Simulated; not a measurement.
# Offsets and T(E) for GaN/AlN, part 5 of 6

Wanted: offsets, T(E) and decay with thickness for GaN/AlN. The lead is GaN zinc blende(001) and the layer set into it AlN zinc blende(001), on a common net of side 3.217 Å (+0.0 % and +3.4 % against typed lattice constants near PBE's). Layer spacings come from each crystal relaxed along the normal on that net, and the joins take bond lengths estimated from both crystals. The first steps treat the bulk crystals alone. A measured valence offset exists (0.60 eV, GaN higher) and is compared at the end.

PBE DFT, plane waves, PAW files (the session's first sound run).

So far. Step 13 (T(E) of the stack, stack GaN 16 / AlN 16, barrier …): At the listed wavevectors the lead's channels close after +0.06 eV and open again at +1.62 eV (grid energies). At +1.82 eV, 0.2 eV over the upper of these grid energies, the mean transmission is 0.0011, and at -0.14 eV it is 0.0080. In the worse lead the potential repeats within 1.3 meV, which the program lets pass.

**15. Aligning the bands**

This step: Band offsets by the line-up of averaged potentials, PBE DFT, plane waves, PAW files.

The middles of both crystals in the thickest stack are taken as bulk-like. The averaged potential there ties each bulk run's band edges to one scale.

align.yaml reads:

```yaml
offset:
  left: { bulk: { run: GaN.run }, window: [6.228, 10.775], period: 2.2735 }
  right: { bulk: { run: AlN.run }, window: [23.986, 28.221], period: 2.1171 }
  interface: { run: b16.run, axis: 3 }
```

On the command line:

```
> dft align-bands align.yaml -- --threads 8 --pin off
```

Numbers of over 12 decimals in the logs are rounded to 6 here.

The log of the run:

```text
valence offset -0.723 eV, conduction offset +0.703 eV (right less left)
  left: levels by pbe on the potential of pbe; from 6.23 to 10.78 Å its average varies by 0.0017 eV and climbs by +0.0017; the bulk's density to 0.00 %
  right: levels by pbe on the potential of pbe; from 23.99 to 28.22 Å its average varies by 0.0022 eV and climbs by +0.0022; the bulk's density to 0.00 %
  line-up -0.0636 eV
```

Run time: 0.07 s. Hardware: 8 threads of Arm Neoverse V2, shared host.

This step gave:

* valence-band offset: -0.7233 eV
* conduction-band offset: 0.7028 eV
* line-up of the mean potentials: -0.06362 eV
* climb of the potential across the left window: 0.001719 eV
* climb of the potential across the right window: 0.002206 eV

The valence offset is -0.72 eV. Inside the windows the averaged potential varies by 0.0022 eV at most, within the program's limit of 0.03 eV. By hand: the valence edge lies +4.103 eV from the mean potential in the first crystal and +3.443 eV in the second, and the means differ by -0.064 eV across the join, so the offset is (+3.443) − (+4.103) + (-0.064) = -0.723 eV.

**16. The alignment as a diagram**

This step: Band alignment, PBE DFT, plane waves, PAW files.

No new run: the edges on one scale.

The band alignment (eV, zero at the valence edge of the left side):

```csv
,conduction bottom,valence top
GaN (PBE),1.54,0.00
AlN (PBE),2.24,-0.72
```

**17. Relaxation**

This step: PBE DFT, plane waves, PAW files.

The stack is relaxed at a fixed cell, since the spacings at the joins were only estimated. The total length stays as laid. The atoms in the middle of the lead are held.

input.yaml reads:

```yaml
crystal:
  lattice:
    - [3.2173358544, 0.0, 0.0]
    - [0.0, 3.2173358544, 0.0]
    - [0.0, 0.0, 35.1254539426]
  atoms:
    - { symbol: Ga, position: [0.0, 0.0, 0.0] }
    - { symbol: "N", position: [0.5, 0.0, 0.032361887] }
    - { symbol: Ga, position: [0.5, 0.5, 0.0647237739] }
    - { symbol: "N", position: [0.0, 0.5, 0.0970856609] }
    - { symbol: Ga, position: [0.0, 0.0, 0.1294475478] }
    - { symbol: "N", position: [0.5, 0.0, 0.1618094348] }
    - { symbol: Ga, position: [0.5, 0.5, 0.1941713217] }
    - { symbol: "N", position: [0.0, 0.5, 0.2265332087] }
    - { symbol: Ga, position: [0.0, 0.0, 0.2588950956] }
    - { symbol: "N", position: [0.5, 0.0, 0.2912569826] }
    - { symbol: Ga, position: [0.5, 0.5, 0.3236188695] }
    - { symbol: "N", position: [0.0, 0.5, 0.3559807565] }
    - { symbol: Ga, position: [0.0, 0.0, 0.3883426434] }
    - { symbol: "N", position: [0.5, 0.0, 0.4207045304] }
    - { symbol: Ga, position: [0.5, 0.5, 0.4530664173] }
    - { symbol: "N", position: [0.0, 0.5, 0.4854283043] }
    - { symbol: Al, position: [0.0, 0.0, 0.516437836] }
    - { symbol: "N", position: [0.5, 0.0, 0.5465743465] }
    - { symbol: Al, position: [0.5, 0.5, 0.5767108571] }
    - { symbol: "N", position: [0.0, 0.5, 0.6068473676] }
    - { symbol: Al, position: [0.0, 0.0, 0.6369838782] }
    - { symbol: "N", position: [0.5, 0.0, 0.6671203887] }
    - { symbol: Al, position: [0.5, 0.5, 0.6972568993] }
    - { symbol: "N", position: [0.0, 0.5, 0.7273934098] }
    - { symbol: Al, position: [0.0, 0.0, 0.7575299204] }
    - { symbol: "N", position: [0.5, 0.0, 0.7876664309] }
    - { symbol: Al, position: [0.5, 0.5, 0.8178029415] }
    - { symbol: "N", position: [0.0, 0.5, 0.847939452] }
    - { symbol: Al, position: [0.0, 0.0, 0.8780759626] }
    - { symbol: "N", position: [0.5, 0.0, 0.9082124731] }
    - { symbol: Al, position: [0.5, 0.5, 0.9383489837] }
    - { symbol: "N", position: [0.0, 0.5, 0.9684854942] }
kpoints:
  mp_grid: { grid: [8, 8, 1] }
scf:
  occupations: { method: fixed }
  max_iter: 120
hamiltonian:
  xc: pbe
output:
  eigenvalues: false
  forces: true
relax:
  f_tol: 0.03
  max_steps: 40
  constraints: [{ sites: [2, 3, 4, 5, 6, 7, 8, 9, 10, 11, 12, 13] }]
```

On the command line:

```
> dft run input.yaml --threads 8 --pin off --max-ram 20480MiB --backend cpu --events-out ev --progress --plain --runs-dir out
```

The log of the run:

```text
settings of this run that can trade accuracy for cost: output.eigenvalues: false. Do not mix this run's numbers with those of runs without the same settings; the input reference describes each key
[...]
Crystal: 32 atoms, lattice volume = 363.592 Å³
Basis set: ecut = 420 eV, 7101 PW (Γ), exchange–correlation on 48×48×480 points (8 copies of the dense FFT grid, shifted against one another)
Bands: 136, of which v1, the nominal top of the filled ones, is band 104 counted from 1 (103 counted from 0)
Symmetry: 4 space group operations
[...]
k-points: 25 of 64
[...]
SCF iter   1: F=—  HF=-40736.650148 eV  |F-HF|=—  |Δ(HF+E_count)|=         —  Δρ=8.54e-4  dr2=2.82e-2  ethr=1.77e-3  ⟨swp⟩=4.8  Hψ=11011  notcnv=0  defer=724
[...]
SCF iter   6: F=-40736.647365 eV  HF=-40736.647365 eV  |F-HF|=3.45e-7  |Δ(HF+E_count)|=   6.82e-7  Δρ=1.58e-5  dr2=5.23e-7  ethr=3.31e-9  ⟨swp⟩=2.0  Hψ=9686  notcnv=0
SCF 1 converged in 6 iterations: F = -40736.647365 eV  dr2 = 5.23e-7
[...]
relax step   1: F+E_penalty+E_count = -40736.64736498 eV  Δ(F+E_penalty+E_count) = +0.000e0 eV  max|allowed force component| = 6.004e-1 eV/Å  Δτ_max = 0.0000 Å  (6 SCF iters, dr2 threshold 2.25e-5 eV, accepted)
[...]
SCF iter   5: F=-40736.665964 eV  HF=-40736.665967 eV  |F-HF|=2.53e-6  |Δ(HF+E_count)|=   2.07e-6  Δρ=3.38e-5  dr2=3.59e-6  ethr=1.08e-8  ⟨swp⟩=3.9  Hψ=9308  notcnv=0
SCF 2 converged in 5 iterations: F = -40736.665964 eV  dr2 = 3.59e-6
relax step   2: F+E_penalty+E_count = -40736.66596421 eV  Δ(F+E_penalty+E_count) = -1.860e-2 eV  max|allowed force component| = 2.732e-1 eV/Å  Δτ_max = 0.0247 Å  (5 SCF iters, dr2 threshold 2.25e-5 eV, accepted)
SCF iter   1: F=—  HF=-40736.670850 eV  |F-HF|=—  |Δ(HF+E_count)|=         —  Δρ=1.06e-3  dr2=5.11e-3  ethr=2.10e-5  ⟨swp⟩=3.8  Hψ=6455  notcnv=0  defer=625
[...]
SCF iter   5: F=-40736.670143 eV  HF=-40736.670144 eV  |F-HF|=9.46e-7  |Δ(HF+E_count)|=   3.17e-7  Δρ=2.12e-5  dr2=1.43e-6  ethr=2.24e-9  ⟨swp⟩=4.0  Hψ=10862  notcnv=0
SCF 3 converged in 5 iterations: F = -40736.670143 eV  dr2 = 1.43e-6
relax step   3: F+E_penalty+E_count = -40736.67014312 eV  Δ(F+E_penalty+E_count) = -4.179e-3 eV  max|allowed force component| = 2.830e-3 eV/Å  Δτ_max = 0.0169 Å  (5 SCF iters, dr2 threshold 4.66e-6 eV, accepted)
[...]
SCF iter   3: F=-40736.670144 eV  HF=-40736.670144 eV  |F-HF|=3.67e-8  |Δ(HF+E_count)|=   5.11e-8  Δρ=5.05e-6  dr2=8.54e-8  ethr=4.81e-11  ⟨swp⟩=3.7  Hψ=9056  notcnv=0
SCF 4 converged in 3 iterations: F = -40736.670144 eV  dr2 = 8.54e-8
relax step   4: F+E_penalty+E_count = -40736.67014393 eV  Δ(F+E_penalty+E_count) = -8.164e-7 eV  max|allowed force component| = 3.087e-3 eV/Å  Δτ_max = 0.0000 Å  (3 SCF iters, accepted)
SCF converged after 3 iterations
Free energy (F): -40736.670144 eV
[...]
Internal energy: -40736.670144 eV  (E = F + TS)
E sigma→0 (E₀):  -40736.670144 eV
Fermi energy:    8.152925 eV
[...]
--- Forces (eV/Å), atoms counted from 1 ---
  atom   1  Ga     0.00000000     0.00000000     0.00059437
  atom   2  N      0.00000000     0.00000000    -0.00008844
  atom   3  Ga     0.00000000     0.00000000     0.00797822
  atom   4  N      0.00000000     0.00000000    -0.00186361
  atom   5  Ga     0.00000000     0.00000000     0.00074240
  atom   6  N      0.00000000     0.00000000    -0.00039255
  atom   7  Ga     0.00000000     0.00000000     0.00023909
  atom   8  N      0.00000000     0.00000000     0.00002864
  atom   9  Ga     0.00000000     0.00000000    -0.00025405
  atom  10  N      0.00000000     0.00000000     0.00046133
  atom  11  Ga     0.00000000     0.00000000    -0.00081289
  atom  12  N      0.00000000     0.00000000     0.00212944
  atom  13  Ga     0.00000000     0.00000000     0.00467365
  atom  14  N      0.00000000     0.00000000     0.00623094
  atom  15  Ga     0.00000000     0.00000000    -0.00265599
  atom  16  N      0.00000000     0.00000000     0.00178467
  atom  17  Al     0.00000000     0.00000000     0.00000969
  atom  18  N      0.00000000     0.00000000    -0.00114010
  atom  19  Al     0.00000000     0.00000000    -0.00209558
  atom  20  N      0.00000000     0.00000000    -0.00105539
  atom  21  Al     0.00000000     0.00000000    -0.00128672
  atom  22  N      0.00000000     0.00000000    -0.00097651
  atom  23  Al     0.00000000     0.00000000    -0.00147627
  atom  24  N      0.00000000     0.00000000    -0.00056349
  atom  25  Al     0.00000000     0.00000000    -0.00154743
  atom  26  N      0.00000000     0.00000000    -0.00039025
  atom  27  Al     0.00000000     0.00000000    -0.00110994
  atom  28  N      0.00000000     0.00000000    -0.00062887
  atom  29  Al     0.00000000     0.00000000    -0.00058246
  atom  30  N      0.00000000     0.00000000    -0.00070188
  atom  31  Al     0.00000000     0.00000000    -0.00226780
  atom  32  N      0.00000000     0.00000000    -0.00308707
  max |Σ_I F_I| component: 1.05e-4 eV/Å
--- Relaxed structure (4 steps of the walk, 4 accepted, 0 SCFs on fresh bases) ---
  F+E_penalty+E_count = -40736.67014393 eV   max|allowed force component| = 3.087e-3 eV/Å
  atoms:
    - { symbol: Ga, position: [0.0, 0.0, -2.948693031309283e-5] }
    - { symbol: N, position: [0.5, 0.0, 0.032386] }
    - { symbol: Ga, position: [0.5, 0.5, 0.0647237739] }
    - { symbol: N, position: [0.0, 0.5, 0.0970856609] }
    - { symbol: Ga, position: [0.0, 0.0, 0.1294475478] }
    - { symbol: N, position: [0.5, 0.0, 0.1618094348] }
    - { symbol: Ga, position: [0.5, 0.5, 0.194171] }
    - { symbol: N, position: [0.0, 0.5, 0.2265332087] }
    - { symbol: Ga, position: [0.0, 0.0, 0.2588950956] }
    - { symbol: N, position: [0.5, 0.0, 0.291257] }
    - { symbol: Ga, position: [0.5, 0.5, 0.3236188695] }
    - { symbol: N, position: [0.0, 0.5, 0.3559807565] }
    - { symbol: Ga, position: [0.0, 0.0, 0.388343] }
    - { symbol: N, position: [0.5, 0.0, 0.4207045304] }
    - { symbol: Ga, position: [0.5, 0.5, 0.453159] }
    - { symbol: N, position: [0.0, 0.5, 0.485862] }
    - { symbol: Al, position: [0.0, 0.0, 0.515648] }
    - { symbol: N, position: [0.5, 0.0, 0.545745] }
    - { symbol: Al, position: [0.5, 0.5, 0.575905] }
    - { symbol: N, position: [0.0, 0.5, 0.606061] }
    - { symbol: Al, position: [0.0, 0.0, 0.636211] }
    - { symbol: N, position: [0.5, 0.0, 0.666361] }
    - { symbol: Al, position: [0.5, 0.5, 0.696508] }
    - { symbol: N, position: [0.0, 0.5, 0.726653] }
    - { symbol: Al, position: [0.0, 0.0, 0.756796] }
    - { symbol: N, position: [0.5, 0.0, 0.786936] }
    - { symbol: Al, position: [0.5, 0.5, 0.817075] }
    - { symbol: N, position: [0.0, 0.5, 0.847210] }
    - { symbol: Al, position: [0.0, 0.0, 0.877346] }
    - { symbol: N, position: [0.5, 0.0, 0.907481] }
    - { symbol: Al, position: [0.5, 0.5, 0.937548] }
    - { symbol: N, position: [0.0, 0.5, 0.967302] }
[...]
```

Run time: 37 s. Hardware: 8 threads; peak memory 2.3 GiB; 4.8 min of CPU time.

Relaxation path:

```
step  energy less that of the first step (eV)  largest force component (eV/Å)
   1                                   0.0000                          0.6004
   2                                  -0.0186                          0.2732
   3                                  -0.0228                          0.0028
   4                                  -0.0228                          0.0031
```

Forces are held to the 4 operations that the run works with; a distortion that breaks them can't arise in this run.

The atoms that moved most (Å):

```
atom     dx     dy      dz  length
 N32  0.000  0.000  -0.042   0.042
 N18  0.000  0.000  -0.029   0.029
Al19  0.000  0.000  -0.028   0.028
Al31  0.000  0.000  -0.028   0.028
Al17  0.000  0.000  -0.028   0.028
 N20  0.000  0.000  -0.028   0.028
Al21  0.000  0.000  -0.027   0.027
 N22  0.000  0.000  -0.027   0.027
```

Final coordinates:

```xyz
32
Lattice="3.2173 0.0000 0.0000 0.0000 3.2173 0.0000 0.0000 0.0000 35.1255" Properties=species:S:1:pos:R:3 pbc="T T T"
Ga    0.0000    0.0000   -0.0010
N     1.6087    0.0000    1.1376
Ga    1.6087    1.6087    2.2735
N     0.0000    1.6087    3.4102
Ga    0.0000    0.0000    4.5469
N     1.6087    0.0000    5.6836
Ga    1.6087    1.6087    6.8204
N     0.0000    1.6087    7.9571
Ga    0.0000    0.0000    9.0938
N     1.6087    0.0000   10.2305
Ga    1.6087    1.6087   11.3673
N     0.0000    1.6087   12.5040
Ga    0.0000    0.0000   13.6407
N     1.6087    0.0000   14.7774
Ga    1.6087    1.6087   15.9174
N     0.0000    1.6087   17.0661
Al    0.0000    0.0000   18.1124
N     1.6087    0.0000   19.1695
Al    1.6087    1.6087   20.2289
N     0.0000    1.6087   21.2882
Al    0.0000    0.0000   22.3472
N     1.6087    0.0000   23.4062
Al    1.6087    1.6087   24.4652
N     0.0000    1.6087   25.5240
Al    0.0000    0.0000   26.5828
N     1.6087    0.0000   27.6415
Al    1.6087    1.6087   28.7001
N     0.0000    1.6087   29.7586
Al    0.0000    0.0000   30.8172
N     1.6087    0.0000   31.8757
Al    1.6087    1.6087   32.9318
N     0.0000    1.6087   33.9769
```

Numbers from this step:

* free energy: -40736.6701 eV
* Fermi energy: 8.153 eV

The largest force component on a free atom ends at 0.0031 eV/Å.

**18. T(E) with relaxed joins, stack GaN 16 / AlN 16, barrier thickness 16.99 Å**

This step: PBE DFT, plane waves, PAW files; ballistic transmission by layer matching, the first crystal as both leads.

T(E) again on the relaxed positions.

input.yaml reads:

```yaml
crystal:
  lattice:
    - [3.2173358544, 0.0, 0.0]
    - [0.0, 3.2173358544, 0.0]
    - [0.0, 0.0, 35.1254539426]
  atoms:
    - { symbol: Ga, position: [0.0, 0.0, -2.94869e-05] }
    - { symbol: "N", position: [0.5, 0.0, 0.0323857479] }
    - { symbol: Ga, position: [0.5, 0.5, 0.0647237739] }
    - { symbol: "N", position: [0.0, 0.5, 0.0970856609] }
    - { symbol: Ga, position: [0.0, 0.0, 0.1294475478] }
    - { symbol: "N", position: [0.5, 0.0, 0.1618094348] }
    - { symbol: Ga, position: [0.5, 0.5, 0.1941713217] }
    - { symbol: "N", position: [0.0, 0.5, 0.2265332087] }
    - { symbol: Ga, position: [0.0, 0.0, 0.2588950956] }
    - { symbol: "N", position: [0.5, 0.0, 0.2912569826] }
    - { symbol: Ga, position: [0.5, 0.5, 0.3236188695] }
    - { symbol: "N", position: [0.0, 0.5, 0.3559807565] }
    - { symbol: Ga, position: [0.0, 0.0, 0.3883426434] }
    - { symbol: "N", position: [0.5, 0.0, 0.4207045304] }
    - { symbol: Ga, position: [0.5, 0.5, 0.4531585582] }
    - { symbol: "N", position: [0.0, 0.5, 0.4858622294] }
    - { symbol: Al, position: [0.0, 0.0, 0.5156477167] }
    - { symbol: "N", position: [0.5, 0.0, 0.5457448116] }
    - { symbol: Al, position: [0.5, 0.5, 0.5759054966] }
    - { symbol: "N", position: [0.0, 0.5, 0.6060607096] }
    - { symbol: Al, position: [0.0, 0.0, 0.6362109105] }
    - { symbol: "N", position: [0.5, 0.0, 0.6663611827] }
    - { symbol: Al, position: [0.5, 0.5, 0.6965084328] }
    - { symbol: "N", position: [0.0, 0.5, 0.7266531396] }
    - { symbol: Al, position: [0.0, 0.0, 0.7567962977] }
    - { symbol: "N", position: [0.5, 0.0, 0.7869362003] }
    - { symbol: Al, position: [0.5, 0.5, 0.8170754754] }
    - { symbol: "N", position: [0.0, 0.5, 0.847210284] }
    - { symbol: Al, position: [0.0, 0.0, 0.8773455907] }
    - { symbol: "N", position: [0.5, 0.0, 0.907481457] }
    - { symbol: Al, position: [0.5, 0.5, 0.937548257] }
    - { symbol: "N", position: [0.0, 0.5, 0.9673019883] }
kpoints:
  mp_grid: { grid: [8, 8, 1] }
scf:
  occupations: { method: fixed }
  max_iter: 120
hamiltonian:
  xc: pbe
output:
  eigenvalues: true
  transmission:
    leads: [[7, 9]]
    kpoints: [[0.0, 0.0]]
    e_range: [-1.5, 3.5]
    de: 0.06
  write_potential: true
  write_density: true
  volumetric_format: npy
checkpoint:
  write: relaxed.run
  compress: false
  write_wavefunctions: false
```

The log of the run:

```text
[...]
Crystal: 32 atoms, lattice volume = 363.592 Å³
Basis set: ecut = 420 eV, 7101 PW (Γ)
Bands: 136, of which v1, the nominal top of the filled ones, is band 104 counted from 1 (103 counted from 0)
Symmetry: 4 space group operations
[...]
k-points: 25 of 64
[...]
SCF iter   1: F=—  HF=-40736.670048 eV  |F-HF|=—  |Δ(HF+E_count)|=         —  Δρ=8.17e-4  dr2=1.28e-2  ethr=1.77e-3  ⟨swp⟩=4.9  Hψ=11398  notcnv=0  defer=711
[...]
SCF iter   7: F=-40736.670067 eV  HF=-40736.670067 eV  |F-HF|=1.62e-8  |Δ(HF+E_count)|=   4.08e-7  Δρ=4.00e-6  dr2=5.06e-8  ethr=4.81e-11  ⟨swp⟩=15.3  Hψ=18062  notcnv=0
SCF 1 converged in 7 iterations: F = -40736.670067 eV  dr2 = 5.06e-8
[...]
transmission: 14 of 45 steps passed
transmission: 25 of 45 steps passed
transmission: 36 of 45 steps passed
transmission: 45 of 45 steps passed
SCF converged after 7 iterations
Free energy (F): -40736.670067 eV
[...]
Internal energy: -40736.670067 eV  (E = F + TS)
E sigma→0 (E₀):  -40736.670067 eV
Fermi energy:    8.153000 eV
[...]
--- Band table (eV; the first three rows and the last of 25) ---
  k-point 0: bands = [... 100 lower, 7.9379, 8.0675, 8.1529, 8.1530, 10.0703, 10.7397, 10.8573, 11.2880, ... 28 higher]
  k-point 1: bands = [... 100 lower, 7.9151, 7.9419, 8.0081, 8.1140, 10.8382, 11.2361, 11.3812, 11.7400, ... 28 higher]
  k-point 2: bands = [... 100 lower, 7.6471, 7.6552, 7.8223, 7.9745, 11.9916, 12.0827, 12.3393, 12.4359, ... 28 higher]
  k-point 24: bands = [... 100 lower, 5.9349, 5.9350, 5.9351, 5.9591, 11.1231, 11.1537, 11.5812, 11.6211, ... 28 higher]
--- Transmission ---
  basis      : 89 plane waves across, 45 finite elements along
  points     : 1, as listed
[...]
channels       : 0.000000e0 a spin
[...]
slowest decay  : 0.1184 /Å at (0.0000, 0.0000)
  junction   : crystal 0 to crystal 0, 9.04 to 41.89 Å
    transmission   : 0.000000e0 a spin
[...]
```

It took 22 s on 8 threads; peak memory 2.5 GiB.

Numbers from this step:

```yaml
gap_on_the_k_mesh: 1.917 eV
potential_step_in_the_lower_lead: 0.4 meV
```

[end of part 5 of 6]

[Logs are printed without paths, hosts, clocks, repeated set-up lines and the standing remarks that a program may print on its own settings, such as how far it seeks lower states.]

[Hosts, paths, dates, database ids (printed as entryN), source tags and the programs' standing remarks are cut or masked in the printed files.]
